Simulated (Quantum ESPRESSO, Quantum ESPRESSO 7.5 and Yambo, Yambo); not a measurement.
# A GW chain in Yambo: SnBr2 (2H monolayer)

Aim: the G0W0 gap of SnBr2 (2H monolayer) on PBE, step by step.

Main program and level: Quantum ESPRESSO 7.5 and Yambo 5.3.0; PBE and many-body steps on it, plane waves.

## Step 1: Starting point

The cell holds 3 atoms: 1 Sn and 2 Br. Cell: a = 4.081 Å, b = 4.081 Å, c = 16.000 Å, α = 90.0°, β = 90.0°, γ = 120.0°. Vacuum lies along c.

The structure was relaxed with PBE. The runs that relaxed it are not among those shown.

## Step 2: Ground state

This step: Quantum ESPRESSO 7.5; DFT, PBE, plane waves, norm-conserving pseudopotentials.

The ground-state density comes first.

File pw.in:

```
&control
  calculation = 'scf'
  prefix = 'x'
  outdir = 'o'
  pseudo_dir = 'pseudo'
/
&system
  ibrav = 0
  nat = 3
  ntyp = 2
  ecutwfc = 84.0
  nbnd = 33
  force_symmorphic = .true.
/
&electrons
  conv_thr = 1e-10
  electron_maxstep = 80
  mixing_beta = 0.5
/
ATOMIC_SPECIES
  Sn 118.71 Sn.upf
  Br 79.904 Br.upf
CELL_PARAMETERS angstrom
  4.0806355806 -0.0000000002 0.0000000000
  -2.0403177902 3.5339340764 0.0000000000
  0.0000000000 0.0000000000 16.0000000000
ATOMIC_POSITIONS crystal
  Sn 0.3333333333 0.6666666667 0.5000000000
  Br 0.6666666667 0.3333333333 0.6181767954
  Br 0.6666666667 0.3333333333 0.3818232046
K_POINTS automatic
  9 9 1 0 0 0
```

On the command line:

```console
$ OMP_NUM_THREADS=1 mpirun -n 4 pw.x -nk 4 -in pw.in > pw.out
```

The log of the run:

```text
Program PWSCF v.7.5 starts

     This program is part of the open-source Quantum ESPRESSO suite
     for quantum simulation of materials; please cite
         "P. Giannozzi et al., J. Phys.:Condens. Matter 21 395502 (2009);
         "P. Giannozzi et al., J. Phys.:Condens. Matter 29 465901 (2017);
         "P. Giannozzi et al., J. Chem. Phys. 152 154105 (2020);
     in publications or presentations arising from this work. More details at
     Message from routine setup:
     using ibrav=0 with symmetry is DISCOURAGED, use correct ibrav instead

     G-vector sticks info

     bravais-lattice index     =            0
     lattice parameter (alat)  =       7.7113  a.u.
     unit-cell volume          =    1557.0510 (a.u.)^3
     number of atoms/cell      =            3
     number of atomic types    =            2
     number of electrons       =        56.00
     number of Kohn-Sham states=           33
     kinetic-energy cutoff     =      84.0000  Ry
     charge density cutoff     =     336.0000  Ry
     scf convergence threshold =      1.0E-10
     mixing beta               =       0.5000
     number of iterations used =            8  plain     mixing
     Exchange-correlation= PBE
                           (   1   4   3   4   0   0   0)

     celldm(1)=   7.711284  celldm(2)=   0.000000  celldm(3)=   0.000000
     celldm(4)=   0.000000  celldm(5)=   0.000000  celldm(6)=   0.000000

     crystal axes: (cart. coord. in units of alat)
               a(1) = (   1.000000  -0.000000   0.000000 )
               a(2) = (  -0.500000   0.866025   0.000000 )
               a(3) = (   0.000000   0.000000   3.920958 )

     reciprocal axes: (cart. coord. in units 2 pi/alat)
               b(1) = (  1.000000  0.577350 -0.000000 )
               b(2) = (  0.000000  1.154701 -0.000000 )
               b(3) = ( -0.000000 -0.000000  0.255040 )
     Pseudo is Norm-conserving + core correction, Zval = 22.0
     Generated using ONCVPSP code by D. R. Hamann
     Using radial grid of 1628 points,  6 beta functions with:
     Pseudo is Norm-conserving + core correction, Zval = 17.0
     Generated using ONCVPSP code by D. R. Hamann
     Using radial grid of 1098 points,  6 beta functions with:
     Sn               22.00   118.71000     Sn( 1.00)
     Br               17.00    79.90400     Br( 1.00)

     12 Sym. Ops. (no inversion) found

   Cartesian axes

     site n.     atom                  positions (alat units)
         1        Sn     tau(   1) = (  -0.0000000   0.5773503   1.9604789  )
         2        Br     tau(   2) = (   0.5000000   0.2886751   2.4238451  )
         3        Br     tau(   3) = (   0.5000000   0.2886751   1.4971127  )

     number of k points=    12
                       cart. coord. in units 2pi/alat
        k(    1) = (   0.0000000   0.0000000   0.0000000), wk =   0.0246914
        k(    2) = (   0.0000000   0.1283001   0.0000000), wk =   0.1481481
        k(    3) = (   0.0000000   0.2566001   0.0000000), wk =   0.1481481
        k(    4) = (   0.0000000   0.3849002   0.0000000), wk =   0.1481481
        k(    5) = (   0.0000000   0.5132002   0.0000000), wk =   0.1481481
        k(    6) = (   0.1111111   0.1924501   0.0000000), wk =   0.1481481
        k(    7) = (   0.1111111   0.3207501   0.0000000), wk =   0.2962963
        k(    8) = (   0.1111111   0.4490502   0.0000000), wk =   0.2962963
        k(    9) = (   0.1111111   0.5773503   0.0000000), wk =   0.1481481
        k(   10) = (   0.2222222   0.3849002   0.0000000), wk =   0.1481481
        k(   11) = (   0.2222222   0.5132002   0.0000000), wk =   0.2962963
        k(   12) = (   0.3333333   0.5773503   0.0000000), wk =   0.0493827

     Dense  grid:   162009 G-vectors     FFT dimensions: (  45,  45, 180)

     Initial potential from superposition of free atoms

     starting charge      55.9984, renormalised to      56.0000
     Starting wfcs are   31 randomized atomic wfcs +    2 random wfcs

     per-process dynamical memory:   124.8 Mb

     Self-consistent Calculation

     iteration #  1     ecut=    84.00 Ry     beta= 0.50

     Threshold (ethr) on eigenvalues was too large:
     Diagonalizing with lowered threshold

     total energy              =    -984.75504054 Ry
     estimated scf accuracy    <       0.11777291 Ry

     iteration #  2     ecut=    84.00 Ry     beta= 0.50

     total energy              =    -984.78185937 Ry
     estimated scf accuracy    <       0.05987888 Ry

     iteration #  3     ecut=    84.00 Ry     beta= 0.50

     total energy              =    -984.79424225 Ry
     estimated scf accuracy    <       0.00229784 Ry

     iteration #  4     ecut=    84.00 Ry     beta= 0.50

     total energy              =    -984.79456950 Ry
     estimated scf accuracy    <       0.00015161 Ry

     iteration #  5     ecut=    84.00 Ry     beta= 0.50

     total energy              =    -984.79459382 Ry
     estimated scf accuracy    <       0.00001078 Ry

     iteration #  6     ecut=    84.00 Ry     beta= 0.50

     total energy              =    -984.79459550 Ry
     estimated scf accuracy    <       0.00000070 Ry

     iteration #  7     ecut=    84.00 Ry     beta= 0.50

     total energy              =    -984.79459566 Ry
     estimated scf accuracy    <       0.00000002 Ry

     iteration #  8     ecut=    84.00 Ry     beta= 0.50

     total energy              =    -984.79459567 Ry
     estimated scf accuracy    <          5.5E-09 Ry

     iteration #  9     ecut=    84.00 Ry     beta= 0.50

     total energy              =    -984.79459567 Ry
     estimated scf accuracy    <          1.5E-10 Ry

     iteration # 10     ecut=    84.00 Ry     beta= 0.50

     End of self-consistent calculation

          k = 0.0000 0.0000 0.0000 ( 20249 PWs)   bands (ev):

  -130.1700 -85.9515 -85.9515 -85.9256 -61.0861 -61.0861 -61.0861 -61.0861
   -61.0861 -61.0860 -61.0855 -61.0855 -61.0855 -61.0855 -22.1228 -22.1228
   -22.0843 -22.0772 -22.0772 -15.4411 -15.1274  -7.6648  -3.1859  -2.6106
    -2.6106  -2.2557  -2.2557  -1.7528   1.6087   2.7610   2.7610   4.7232
     5.2393

          k = 0.0000 0.1283 0.0000 ( 20273 PWs)   bands (ev):

  -130.1700 -85.9515 -85.9515 -85.9256 -61.0861 -61.0861 -61.0861 -61.0861
   -61.0860 -61.0860 -61.0855 -61.0855 -61.0855 -61.0855 -22.1233 -22.1202
   -22.0830 -22.0796 -22.0777 -15.4007 -15.0971  -7.6324  -3.1872  -3.1030
    -2.7080  -2.5467  -2.3015  -1.4610   1.9755   2.3229   2.8016   4.8757
     5.3115

          k = 0.0000 0.2566 0.0000 ( 20239 PWs)   bands (ev):

  -130.1700 -85.9515 -85.9515 -85.9256 -61.0861 -61.0861 -61.0861 -61.0861
   -61.0860 -61.0860 -61.0855 -61.0855 -61.0855 -61.0855 -22.1248 -22.1139
   -22.0848 -22.0793 -22.0786 -15.2948 -15.0188  -7.5577  -3.8157  -3.4936
    -2.9358  -2.7860  -2.4131  -1.3497   1.6663   2.5757   2.8482   5.1683
     5.5263

          k = 0.0000 0.3849 0.0000 ( 20262 PWs)   bands (ev):

     [... further k-points ...]

     highest occupied, lowest unoccupied level (ev):    -1.2985    0.9748

!    total energy              =    -984.79459567 Ry
     estimated scf accuracy    <          4.0E-11 Ry

     The total energy is the sum of the following terms:
     one-electron contribution =   -2373.15464554 Ry
     hartree contribution      =    1161.46745748 Ry
     xc contribution           =    -142.96047486 Ry
     ewald contribution        =     369.85306725 Ry

     convergence has been achieved in  10 iterations

     XML data file, charge density, pseudopotentials, collected wavefunctions

=------------------------------------------------------------------------------=
   JOB DONE.
=------------------------------------------------------------------------------=
```

Wall time 46 s (4 MPI ranks of Arm Neoverse V1, shared host); peak memory 0.83 GiB; 3.1 min of CPU time.

Numbers from this step:

| Item | Value |
| --- | --- |
| total energy | -13398.8131 eV |
| gap | 2.273 eV |
| k of the valence top | 0.1111, 0.1111, 0 |
| k of the conduction bottom | 0.3333, 0.3333, 0 |
| least direct gap | 2.525 eV |

The gap is indirect, with the least direct gap 0.25 eV higher.

## Step 3: Bands along the symmetry lines

The cheap functional maps the bands first; the places of the edges decide which points the dearer methods must see.

File pw.in:

```
&control
  calculation = 'bands'
  prefix = 'x'
  outdir = 'o'
  pseudo_dir = 'pseudo'
/
&system
  ibrav = 0
  nat = 3
  ntyp = 2
  ecutwfc = 84.0
  nbnd = 34
  force_symmorphic = .true.
/
&electrons
  conv_thr = 1e-9
  electron_maxstep = 80
  diago_full_acc = .true.
  diago_thr_init = 5e-6
/
ATOMIC_SPECIES
  Sn 118.71 Sn.upf
  Br 79.904 Br.upf
CELL_PARAMETERS angstrom
  4.0806355806 -0.0000000002 0.0000000000
  -2.0403177902 3.5339340764 0.0000000000
  0.0000000000 0.0000000000 16.0000000000
ATOMIC_POSITIONS crystal
  Sn 0.3333333333 0.6666666667 0.5000000000
  Br 0.6666666667 0.3333333333 0.6181767954
  Br 0.6666666667 0.3333333333 0.3818232046
K_POINTS crystal
  25
  0.00000000 0.00000000 0.00000000 1
  0.06250000 0.00000000 0.00000000 1
  0.12500000 0.00000000 0.00000000 1
  0.18750000 0.00000000 0.00000000 1
  0.25000000 0.00000000 0.00000000 1
  0.31250000 0.00000000 0.00000000 1
  0.37500000 0.00000000 0.00000000 1
  0.43750000 0.00000000 0.00000000 1
  0.50000000 0.00000000 0.00000000 1
  0.47916667 0.04166667 0.00000000 1
  0.45833333 0.08333333 0.00000000 1
  0.43750000 0.12500000 0.00000000 1
  0.41666666 0.16666666 0.00000000 1
  0.39583333 0.20833333 0.00000000 1
  0.37500000 0.25000000 0.00000000 1
  0.35416666 0.29166666 0.00000000 1
  0.33333333 0.33333333 0.00000000 1
  0.29166666 0.29166666 0.00000000 1
  0.25000000 0.25000000 0.00000000 1
  0.20833333 0.20833333 0.00000000 1
  0.16666666 0.16666666 0.00000000 1
  0.12500000 0.12500000 0.00000000 1
  0.08333333 0.08333333 0.00000000 1
  0.04166667 0.04166667 0.00000000 1
  0.00000000 0.00000000 0.00000000 1
```

The log of the run:

```text
[banner, memory and clock lines left out]
Program PWSCF v.7.5 starts

     Atomic positions and unit cell read from directory:
     o/x.save/

     Message from routine setup:
     using ibrav=0 with symmetry is DISCOURAGED, use correct ibrav instead

     G-vector sticks info

     bravais-lattice index     =            0
     lattice parameter (alat)  =       7.7113  a.u.
     unit-cell volume          =    1557.0510 (a.u.)^3
     number of atoms/cell      =            3
     number of atomic types    =            2
     number of electrons       =        56.00
     number of Kohn-Sham states=           34
     kinetic-energy cutoff     =      84.0000  Ry
     charge density cutoff     =     336.0000  Ry
     Exchange-correlation= PBE
                           (   1   4   3   4   0   0   0)

     celldm(1)=   7.711284  celldm(2)=   0.000000  celldm(3)=   0.000000
     celldm(4)=   0.000000  celldm(5)=   0.000000  celldm(6)=   0.000000

     crystal axes: (cart. coord. in units of alat)
               a(1) = (   1.000000  -0.000000   0.000000 )
               a(2) = (  -0.500000   0.866025   0.000000 )
               a(3) = (   0.000000   0.000000   3.920958 )

     reciprocal axes: (cart. coord. in units 2 pi/alat)
               b(1) = (  1.000000  0.577350 -0.000000 )
               b(2) = (  0.000000  1.154701 -0.000000 )
               b(3) = ( -0.000000 -0.000000  0.255040 )
     Pseudo is Norm-conserving + core correction, Zval = 22.0
     Generated using ONCVPSP code by D. R. Hamann
     Using radial grid of 1628 points,  6 beta functions with:
     Pseudo is Norm-conserving + core correction, Zval = 17.0
     Generated using ONCVPSP code by D. R. Hamann
     Using radial grid of 1098 points,  6 beta functions with:
     Sn               22.00   118.71000     Sn( 1.00)
     Br               17.00    79.90400     Br( 1.00)

     12 Sym. Ops. (no inversion) found

   Cartesian axes

     site n.     atom                  positions (alat units)
         1        Sn     tau(   1) = (  -0.0000000   0.5773503   1.9604789  )
         2        Br     tau(   2) = (   0.5000000   0.2886751   2.4238451  )
         3        Br     tau(   3) = (   0.5000000   0.2886751   1.4971127  )

     number of k points=    25
                       cart. coord. in units 2pi/alat
        k(    1) = (   0.0000000   0.0000000   0.0000000), wk =   0.0800000
        k(    2) = (   0.0625000   0.0360844   0.0000000), wk =   0.0800000
        k(    3) = (   0.1250000   0.0721688   0.0000000), wk =   0.0800000
[...]
[... 13 further rows ...]
        k(   24) = (   0.0416667   0.0721688   0.0000000), wk =   0.0800000
        k(   25) = (   0.0000000   0.0000000   0.0000000), wk =   0.0800000

     Dense  grid:   162009 G-vectors     FFT dimensions: (  45,  45, 180)

     The potential is recalculated from file :
     o/x.save/charge-density

     Starting wfcs are   31 randomized atomic wfcs +    3 random wfcs

     Band Structure Calculation

     End of band structure calculation

          k = 0.0000 0.0000 0.0000 ( 20249 PWs)   bands (ev):

  -130.1699 -85.9514 -85.9514 -85.9256 -61.0861 -61.0861 -61.0861 -61.0861
   -61.0861 -61.0860 -61.0855 -61.0855 -61.0855 -61.0855 -22.1227 -22.1227
   -22.0842 -22.0772 -22.0772 -15.4411 -15.1274  -7.6648  -3.1859  -2.6106
[...]
5.2393   5.8882

          k = 0.0625 0.0361 0.0000 ( 20289 PWs)   bands (ev):

[...]
5.2629   5.9555

          k = 0.1250 0.0722 0.0000 ( 20275 PWs)   bands (ev):

[...]
5.3299   6.1393

[...]
k = 0.0417 0.0722 0.0000 ( 20293 PWs)   bands (ev):

[...]
5.2706   5.9777

          k = 0.0000 0.0000 0.0000 ( 20249 PWs)   bands (ev):

[...]
-22.0842 -22.0772 -22.0772 -15.4411 -15.1274  -7.6648  -3.1859  -2.6106
    -2.6106  -2.2557  -2.2557  -1.7528   1.6087   2.7610   2.7610   4.7232
     5.2393   5.8882

     XML data file, pseudopotentials, collected wavefunctions
```

The job ended after 24 s (4 MPI ranks; peak memory 0.63 GiB; 95 s of CPU time).

Numbers from this step:

| Quantity | Value |
| --- | --- |
| gap | 2.261 eV |
| k of the valence top | 0.125, 0.125, 0 |
| k of the conduction bottom | 0.3333, 0.3333, 0 |
| least direct gap | 2.525 eV |

The gap is 2.261 eV, −0.012 eV from the run before at this level.

The electronic bands at the labelled points (eV, zero at the top of the highest filled band):

```csv
point,band 25,band 26,band 27,band 28,band 29,band 30,band 31,band 32
Γ,-1.32,-0.97,-0.97,-0.47,2.90,4.05,4.05,6.01
halfway,-1.71,-1.48,-1.16,-0.10,2.82,3.96,4.14,6.54
M,-2.04,-1.33,-1.26,-0.64,2.31,3.96,4.07,7.25
halfway,-2.61,-1.72,-1.22,-0.38,2.38,4.01,4.36,7.66
K,-2.87,-2.13,-1.19,-0.26,2.26,4.17,4.66,8.40
halfway,-2.10,-1.45,-1.32,-0.04,2.91,3.81,4.20,6.94
Γ,-1.32,-0.97,-0.97,-0.47,2.90,4.05,4.05,6.01
```

## Step 4: Empty states on the mesh, 9×9×1 mesh, 82 bands

The sums over transitions need many empty states on a uniform mesh; this step solves for them.

File pw.in:

```
&control
  calculation = 'nscf'
  prefix = 'x'
  outdir = 'o'
  pseudo_dir = 'pseudo'
/
&system
  ibrav = 0
  nat = 3
  ntyp = 2
  ecutwfc = 84.0
  nbnd = 82
  force_symmorphic = .true.
/
&electrons
  conv_thr = 1e-9
  electron_maxstep = 80
  diago_full_acc = .true.
  diago_thr_init = 5e-6
/
ATOMIC_SPECIES
  Sn 118.71 Sn.upf
  Br 79.904 Br.upf
CELL_PARAMETERS angstrom
  4.0806355806 -0.0000000002 0.0000000000
  -2.0403177902 3.5339340764 0.0000000000
  0.0000000000 0.0000000000 16.0000000000
ATOMIC_POSITIONS crystal
  Sn 0.3333333333 0.6666666667 0.5000000000
  Br 0.6666666667 0.3333333333 0.6181767954
  Br 0.6666666667 0.3333333333 0.3818232046
K_POINTS automatic
  9 9 1 0 0 0
```

The log of the run:

```text
[banner, memory and clock lines left out]
Program PWSCF v.7.5 starts

     Atomic positions and unit cell read from directory:
     o/x.save/

     Message from routine setup:
     using ibrav=0 with symmetry is DISCOURAGED, use correct ibrav instead

     G-vector sticks info

     bravais-lattice index     =            0
     lattice parameter (alat)  =       7.7113  a.u.
     unit-cell volume          =    1557.0510 (a.u.)^3
     number of atoms/cell      =            3
     number of atomic types    =            2
     number of electrons       =        56.00
     number of Kohn-Sham states=           82
     kinetic-energy cutoff     =      84.0000  Ry
     charge density cutoff     =     336.0000  Ry
     Exchange-correlation= PBE
                           (   1   4   3   4   0   0   0)

     celldm(1)=   7.711284  celldm(2)=   0.000000  celldm(3)=   0.000000
     celldm(4)=   0.000000  celldm(5)=   0.000000  celldm(6)=   0.000000

     crystal axes: (cart. coord. in units of alat)
               a(1) = (   1.000000  -0.000000   0.000000 )
               a(2) = (  -0.500000   0.866025   0.000000 )
               a(3) = (   0.000000   0.000000   3.920958 )

     reciprocal axes: (cart. coord. in units 2 pi/alat)
               b(1) = (  1.000000  0.577350 -0.000000 )
               b(2) = (  0.000000  1.154701 -0.000000 )
               b(3) = ( -0.000000 -0.000000  0.255040 )
     Pseudo is Norm-conserving + core correction, Zval = 22.0
     Generated using ONCVPSP code by D. R. Hamann
     Using radial grid of 1628 points,  6 beta functions with:
     Pseudo is Norm-conserving + core correction, Zval = 17.0
     Generated using ONCVPSP code by D. R. Hamann
     Using radial grid of 1098 points,  6 beta functions with:
     Sn               22.00   118.71000     Sn( 1.00)
     Br               17.00    79.90400     Br( 1.00)

     12 Sym. Ops. (no inversion) found

   Cartesian axes

     site n.     atom                  positions (alat units)
         1        Sn     tau(   1) = (  -0.0000000   0.5773503   1.9604789  )
         2        Br     tau(   2) = (   0.5000000   0.2886751   2.4238451  )
         3        Br     tau(   3) = (   0.5000000   0.2886751   1.4971127  )

     number of k points=    12
                       cart. coord. in units 2pi/alat
        k(    1) = (   0.0000000   0.0000000   0.0000000), wk =   0.0246914
        k(    2) = (   0.0000000   0.1283001   0.0000000), wk =   0.1481481
        k(    3) = (   0.0000000   0.2566001   0.0000000), wk =   0.1481481
[...]
k(   11) = (   0.2222222   0.5132002   0.0000000), wk =   0.2962963
        k(   12) = (   0.3333333   0.5773503   0.0000000), wk =   0.0493827

     Dense  grid:   162009 G-vectors     FFT dimensions: (  45,  45, 180)

     The potential is recalculated from file :
     o/x.save/charge-density

     Starting wfcs are   31 randomized atomic wfcs +   51 random wfcs

     Band Structure Calculation

     End of band structure calculation

          k = 0.0000 0.0000 0.0000 ( 20249 PWs)   bands (ev):

  -130.1699 -85.9514 -85.9514 -85.9256 -61.0861 -61.0861 -61.0861 -61.0861
   -61.0861 -61.0860 -61.0855 -61.0855 -61.0855 -61.0855 -22.1227 -22.1227
   -22.0842 -22.0772 -22.0772 -15.4411 -15.1274  -7.6648  -3.1859  -2.6106
[...]
21.9530  21.9541

          k = 0.0000 0.1283 0.0000 ( 20273 PWs)   bands (ev):

[...]
21.9095  22.4180

          k = 0.0000 0.2566 0.0000 ( 20239 PWs)   bands (ev):

[...]
18.4900  18.5315  18.8042  19.0964  19.5412  19.6022  19.6731  20.1981
    20.2422  20.2555  20.6075  20.7158  20.9183  21.2391  21.4521  21.6707
    21.9612  22.0176

          k = 0.0000 0.3849 0.0000 ( 20262 PWs)   bands (ev):

     [... further k-points ...]

     highest occupied, lowest unoccupied level (ev):    -1.2985    0.9748

     XML data file, pseudopotentials, collected wavefunctions
```

Wall time 51 s (4 MPI ranks); peak memory 0.96 GiB.

Numbers from this step:

| Quantity | Value |
| --- | --- |
| gap | 2.273 eV |
| k of the valence top | 0.1111, 0.1111, 0 |
| k of the conduction bottom | 0.3333, 0.3333, 0 |
| least direct gap | 2.525 eV |
| k points computed | 12 |
| lowest point of the top converged band, above the valence top | 23.25 eV |

On this mesh the gap is 2.273 eV.

(Part 1 of 2 ends here.)

[Paths, hosts, dates, memory and timing lines, banners, echoed tables and standing remarks are left out of the program output.]

[Logs are printed without paths, hosts, clocks, repeated set-up lines and the standing remarks that a program may print on its own settings, such as how far it seeks lower states.]

[Runs of the session that timed out or met a known fault of the program may be left out.]

[Hosts, paths, dates, database ids (printed as entryN), source tags and the programs' standing remarks are cut or masked in the printed files.]
